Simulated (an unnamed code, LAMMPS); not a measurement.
# Forces and charges in Na+ FSI- in dimethoxyethane and ethylene carbonate and a fluorinated ether (TTE) at 490 K (144 atoms), part 2 of 2

Wanted: forces, charges and levels of Na+ FSI- in dimethoxyethane and ethylene carbonate and a fluorinated ether (TTE) at 490 K (144 atoms).

unnamed code; Kohn-Sham DFT, LDA, PAW (set soft_2), plane waves.

The cell: 36 F, 34 C, 22 O, 44 H, 2 N, 4 S and 2 Na. The network of contacts between molecules at the start is that of the classical potential that made the cell. The functional has no dispersion term. The density was typed from a rule of thumb and may lie off the real one at this temperature. Only the Γ point is sampled, in a cell whose shortest periodic width is 13 Å.

So far. Step 3 (Plane-wave single point): Neighbours are counted within 1.34 Å (H-C), 1.62 Å (F-C), 1.98 Å (F-S), 2.61 Å (F-Na), 1.85 Å (C-C), 1.73 Å (C-O), 1.93 Å (O-S), 3.02 Å (O-Na), 2.02 Å (S-N).

### 3. Plane-wave single point (continued)

Density of states as counts of states in windows of 1 eV (from the Fermi level), total and the larger projections:

```
from (eV)  to (eV)  total   F p   C p  H s  C s
      -18      -17    1.1   0.1   0.2  0.1  0.4
      -17      -16   10.3   1.4   2.3  0.5  4.0
      -16      -15   11.5   0.8   1.7  1.3  5.1
      -15      -14   11.5   1.8   1.7  0.9  2.9
      -14      -13    9.8   1.2   1.0  1.4  2.6
      -13      -12   19.7   6.7   2.9  2.1  3.7
      -12      -11   36.7  15.0  10.1  1.7  1.4
      -11      -10   36.5  17.8   9.9  1.7  0.7
      -10       -9   36.4  14.5   9.5  2.4  0.6
       -9       -8   35.7   8.0   9.5  3.3  0.6
       -8       -7   60.2  35.7   8.9  3.5  0.5
       -7       -6   83.7  60.7   7.3  3.4  0.7
       -6       -5   48.7  20.0   8.3  4.7  0.6
       -5       -4   40.5   6.8   6.8  3.4  0.2
       -4       -3   25.8   1.8   2.0  1.5  0.1
       -3       -2   11.6   0.1   0.8  1.7  0.0
       -2       -1    0.4   0.0   0.0  0.1  0.0
       -1        1    0.0   0.0   0.0  0.0  0.0
        1        2    0.7   0.0   0.3  0.0  0.0
        2        3   28.2   3.0   9.7  2.6  1.1
        3        4   33.8   3.2   9.5  4.2  1.7
        4        5   39.5   2.2   7.7  5.6  2.6
```

Between -26 and -18 eV lie 61 more states.

The stored curve holds about 541 of the 616 electrons; the rest, give or take the few that broadening carries across the Fermi level, lie in deeper levels below its range.

Not all projections were asked for or kept, so they needn't add up to the total.

The levels nearest the highest filled one (over half full), pooled over k-points and spins:

```
level less the highest filled one (eV)  occupation
                                -0.613           2
                                -0.592           2
                                -0.574           2
                                -0.498           2
                                -0.123           2
                                     0           2
                                  4.17           0
                                  4.25           0
                                  4.41           0
                                  4.47           0
                                  4.50           0
                                  4.55           0
```

Electrostatic potential energy in the bc plane at fractional x = 0.189, with atoms of F and C and H and O and N and S within 0.2 Å of it. With pseudopotentials it is smooth inside the atoms' cores, unlike the true potential.

Ten even steps from '0' (-44 eV) to '9' (6 eV), each cell a mean:
```
999999999950028899721377789999999999
999999999986445776400131268999999999
999999999998644620146753489999999999
999999999999887610058888899999999999
999999999999999876678999999999999999
999999999999999999999999999999999999
999999999999999999999999999999999999
999999999999999999999999999999999999
877899999999987656787799999999999999
610378899999985100320059999999999999
610377889999984010220047888999999998
777888899999997423675201365699999998
999999999999999888885011167899999999
999999999999999999997412489999999999
999999999999999999999888899999999999
558999999999999999999999999999998887
004999999999999988999999999887677662
237999999999999977789999997342015775
999999999999999861048999998662016889
999999999999999861148999999987557999
999999999999999888889999999998547999
999999999999999999999999999999989999
999999999999999999999999999999999999
999999999973369999998999999999999999
```
Columns run along b (12.9 Å; values clipped at the 3rd and 97th percentile), rows up along c (12.9 Å). Atoms in or near the plane, at fractional coordinates: F at (0.02, 0.30), C at (0.84, 0.24), H at (0.76, 0.25), F at (0.33, 0.98), C at (0.48, 0.86), O at (0.56, 0.95), N at (0.57, 0.58), S at (0.63, 0.48), S at (0.45, 0.57).

Valence density in the bc plane at fractional x = 0.189, with atoms of F and C and H and O and N and S within 0.2 Å of it. It is the smooth field of the valence electrons, not physical close to the nuclei.

Ten steps, logarithmic in the rise over the least value, from '0' (0.00 × 1e0 e/Å³) to '9' (9.83 × 1e0 e/Å³), each cell a mean:
```
000000000269974212578644432000000000
000000000136654434688766653100000000
000000000012445566665445542000000000
000000000012233455542223321000000000
000000000001111234443111100000000000
000000000000000012332100000000000000
111000000000011111111000000000000000
222100000001234321111100000000000001
344321121101245543345431000000000001
456543332101235545567753111100000002
566543321100134435667764334320000013
444333221000123444445654456531000013
221111111000012232224534544421000011
000000000000000111123454421100000000
111000000000000000012333210000001111
664100000000000000001111000001112234
996300000000000122210000001233444457
875200000000001245432100013556665446
321000000000001246653210012455554322
000000000000001355553210001124554210
000000000000001234321100000014665210
000000000000000111100000000002343100
000000000012321000000000000000010000
000000000257863101234311110000000000
```
Columns run along b (12.9 Å), rows up along c (12.9 Å). Atoms in or near the plane, at fractional coordinates: F at (0.02, 0.30), C at (0.84, 0.24), H at (0.76, 0.25), F at (0.33, 0.98), C at (0.48, 0.86), O at (0.56, 0.95), N at (0.57, 0.58), S at (0.63, 0.48), S at (0.45, 0.57).

Mean Löwdin charges: C +0.24, F -0.25, H +0.21, N -0.83, Na +0.78, O -0.46 e (they miss 1.2 % of the electrons, so they add up to more than the cell's charge).

### 4. Local order

Bonds and neighbours are counted at the geometry of the runs.

Density 1.31 g/cm³, 14.93 Å³ an atom.

g(r), total and by pair (bins of 0.2 Å):

```
r (Å)  total   H-H   H-F    H-C   H-O   H-S   H-N
 1.00   1.32  0.00  0.00   9.15  0.00  0.00  0.00
 1.20   1.78  0.00  0.00  11.55  0.00  0.00  0.00
 1.40   2.92  0.00  0.00   0.00  0.00  0.00  0.00
 1.60   0.70  0.94  0.00   0.00  0.00  0.00  0.00
 1.80   0.55  5.14  0.31   0.00  0.25  0.00  0.00
 2.00   0.90  0.48  2.01   0.54  4.82  0.00  0.00
 2.20   1.51  0.51  0.43   3.02  2.65  0.00  0.00
 2.40   1.52  1.67  0.75   0.71  0.14  0.00  0.00
 2.60   1.23  1.19  1.90   1.83  1.42  0.00  0.00
 2.80   0.88  0.78  1.44   0.67  0.92  0.00  1.31
 3.00   0.54  0.58  0.66   0.33  0.59  0.00  1.14
 3.20   0.85  0.79  1.04   1.01  1.12  0.98  0.00
 3.40   0.76  0.71  0.74   0.54  1.15  1.70  1.69
 3.60   0.87  1.03  0.77   0.31  0.89  1.11  0.00
 3.80   0.78  0.49  0.93   0.67  0.37  1.04  0.00
 4.00   0.80  0.83  0.89   0.99  0.55  1.21  0.63
 4.20   0.94  0.74  1.15   0.84  0.85  1.38  1.68
 4.40   1.02  1.10  1.17   0.86  1.15  1.01  1.01
 4.60   1.05  1.04  1.00   0.94  1.17  0.68  1.34
 4.80   1.06  1.19  1.04   1.04  1.11  0.84  2.52
 5.00   1.06  1.21  1.06   1.03  1.14  0.79  0.40
 5.20   1.00  0.98  0.88   1.06  1.18  0.90  1.08
 5.40   1.04  1.01  0.90   1.25  1.12  1.00  0.33
 5.60   1.11  1.11  1.09   1.25  0.79  1.84  1.23
 5.80   1.00  0.89  1.05   1.17  0.95  1.16  2.58
 6.00   1.03  1.01  1.00   1.10  1.07  1.08  0.28
 6.20   1.08  1.15  0.98   1.17  1.19  1.52  1.03
 6.40   0.95  1.02  0.87   1.12  1.14  0.95  2.13
```

Bonds by pair of elements; cutoffs follow the first minimum of g(r), held within bounds set by covalent radii, and pairs that aren't listed don't count as bonded:

```
pair A-B  cutoff (Å)  bonds  mean length (Å)  spread (Å)  shortest (Å)  B about A  A about B
     H-C        1.34     44             1.10       0.038          1.01          1       1.29
     F-C        1.62     32             1.38       0.035          1.30      0.889      0.941
     F-S        1.98      4             1.58       0.022          1.56      0.111          1
    F-Na        2.61      1             2.22           0          2.22      0.028        0.5
     C-C        1.85     16             1.52       0.049          1.44      0.941      0.941
     C-O        1.73     26             1.40        0.07          1.21      0.765       1.18
     O-S        1.93      8             1.47       0.024          1.43      0.364          2
    O-Na        3.02      9             2.41       0.117          2.26      0.409        4.5
     S-N        2.02      4             1.57       0.044          1.52          1          2
```

How many atoms have how many bonded neighbours:

```
element  mean   1   2  3   4  5
      C  3.94   0   0  2  32  0
      F  1.03  35   1  0   0  0
      H     1  44   0  0   0  0
      N     2   0   2  0   0  0
     Na     5   0   0  0   0  2
      O  1.96   5  13  4   0  0
      S     4   0   0  0   4  0
```

Bond angles, per cent of each kind in bins of 5°:

```
angle (°)  C-C-F  H-C-O  C-C-H  H-C-H  C-C-O
   95–100    2.5    5.6    0.0    8.3   12.5
  100–105    5.0   19.4    9.4   12.5   18.8
  105–110   35.0   22.2   28.1   25.0   18.8
  110–115   45.0   44.4   37.5   33.3   31.2
  115–120   12.5    8.3   25.0   20.8   18.8
```

Bond angles (no mean is given where the spread exceeds 20°):

```
angle  count  mean (°)  spread (°)
C-C-F     40       111         3.9
H-C-O     36       109         5.2
C-C-H     32       111         4.6
H-C-H     24       110         5.8
C-C-O     16       109         6.2
```

Bond length by coordination (bonds to H left out):

```
element  coordination  atoms  mean bond length (Å)
      C             3      2                  1.32
      C             4     32                  1.44
      F             1     35                   1.4
      F             2      1                  1.81
      O             1      5                  1.48
      O             2     13                  1.60
      O             3      4                  1.74
```

Rings of the network by King's shortest-path rule, up to 12 atoms, one path for each pair of neighbours; H, halogens, alkali and alkaline-earth atoms are left out, and the last column divides by all other atoms, bonded or not:

```
ring size (atoms)  rings  per network atom
                5      2             0.032
```

By these cutoffs 94 % of C atoms have 4, 97 % of F atoms have 1, all H atoms have 1 and all N atoms have 2 bonded neighbours. The C-C-F angle averages 111° with a spread of 4°. All rings counted have 5 atoms.

The surroundings of S130, which bears the longest force, nearest first, numbered as they follow in the input and with coordinates relative to it.

```
atom      x      y      z  distance (Å)  bonds  Löwdin charge (e)     Fx     Fy  Fz (eV/Å)
S130   0.00   0.00   0.00          0.00      4               2.34   0.96  -7.77       1.33
O132  -1.17  -0.77  -0.51          1.49      1              -0.70   1.85   2.42       0.90
O131   0.79  -0.79   1.02          1.51      1              -0.72  -2.40   2.65      -1.73
N125  -0.04   1.51   0.16          1.52      2              -0.84  -0.53   1.08       0.95
F133   1.06  -0.08  -1.18          1.59      1              -0.41   0.16  -0.30      -0.95
S126   0.01   2.26  -1.19          2.55      4               2.37   0.06   2.64      -3.31
O127  -0.98   1.89  -2.21          3.07      2              -0.74   1.10   0.07       1.14
 F42   0.86   0.93   2.87          3.14      1              -0.19  -1.38  -1.23       1.36
H123  -0.59  -3.08   0.59          3.19      1               0.22   1.10   0.54      -0.39
```

The column of bonds counts only the pairs H-C within 1.34 Å, F-C within 1.62 Å, F-S within 1.98 Å, F-Na within 2.61 Å, C-C within 1.85 Å, C-O within 1.73 Å, O-S within 1.93 Å, O-Na within 3.02 Å, S-N within 2.02 Å; other neighbours, such as metal atoms beside each other in a compound, aren't counted, and periodic images can show an atom twice.

### 5. Results

```json
{
  "free energy per atom": "-394.8305 eV/atom",
  "pressure": "-2.389 GPa",
  "r.m.s. force component": "1.355 eV/Å",
  "gap (highest filled to lowest empty level)": "4.166 eV",
  "wall time of the 1 DFT run": "39 s"
}
```

Between filled and empty levels lie 4.17 eV (at Γ alone); a local or semilocal functional tends to put such gaps too low. In a disordered cell it changes from sample to sample and from frame to frame. By these cutoffs 94 % of C atoms have 4, 97 % of F atoms have 1, all H atoms have 1 and all N atoms have 2 bonded neighbours.

**Limits.** The force components of 1.4 eV/Å r.m.s. come partly from thermal motion and partly from the difference between the classical potential and DFT, above all in bond lengths inside molecules. The pressure of -2.4 GPa is that of one thermal frame, in which the classical model's bond lengths enter as well as the volume, without the kinetic term and with the strain of bonds inside molecules.

Wall times of the underlying runs (NaH22C17S2NO11F18, 144 atoms), on shared hosts:

| program | run | level | k-mesh | cutoff | hardware | wall time |
| --- | --- | --- | --- | --- | --- | --- |
| unnamed code | SCF and DOS | LDA | 1×1×1 | 420 eV | 8 threads of AMD EPYC 7R43 (Zen 3) | 39 s |

[Logs are printed without paths, hosts, clocks, repeated set-up lines and the standing remarks that a program may print on its own settings, such as how far it seeks lower states.]

[Hosts, paths, dates, database ids (printed as entryN), source tags and the programs' standing remarks are cut or masked in the printed files.]
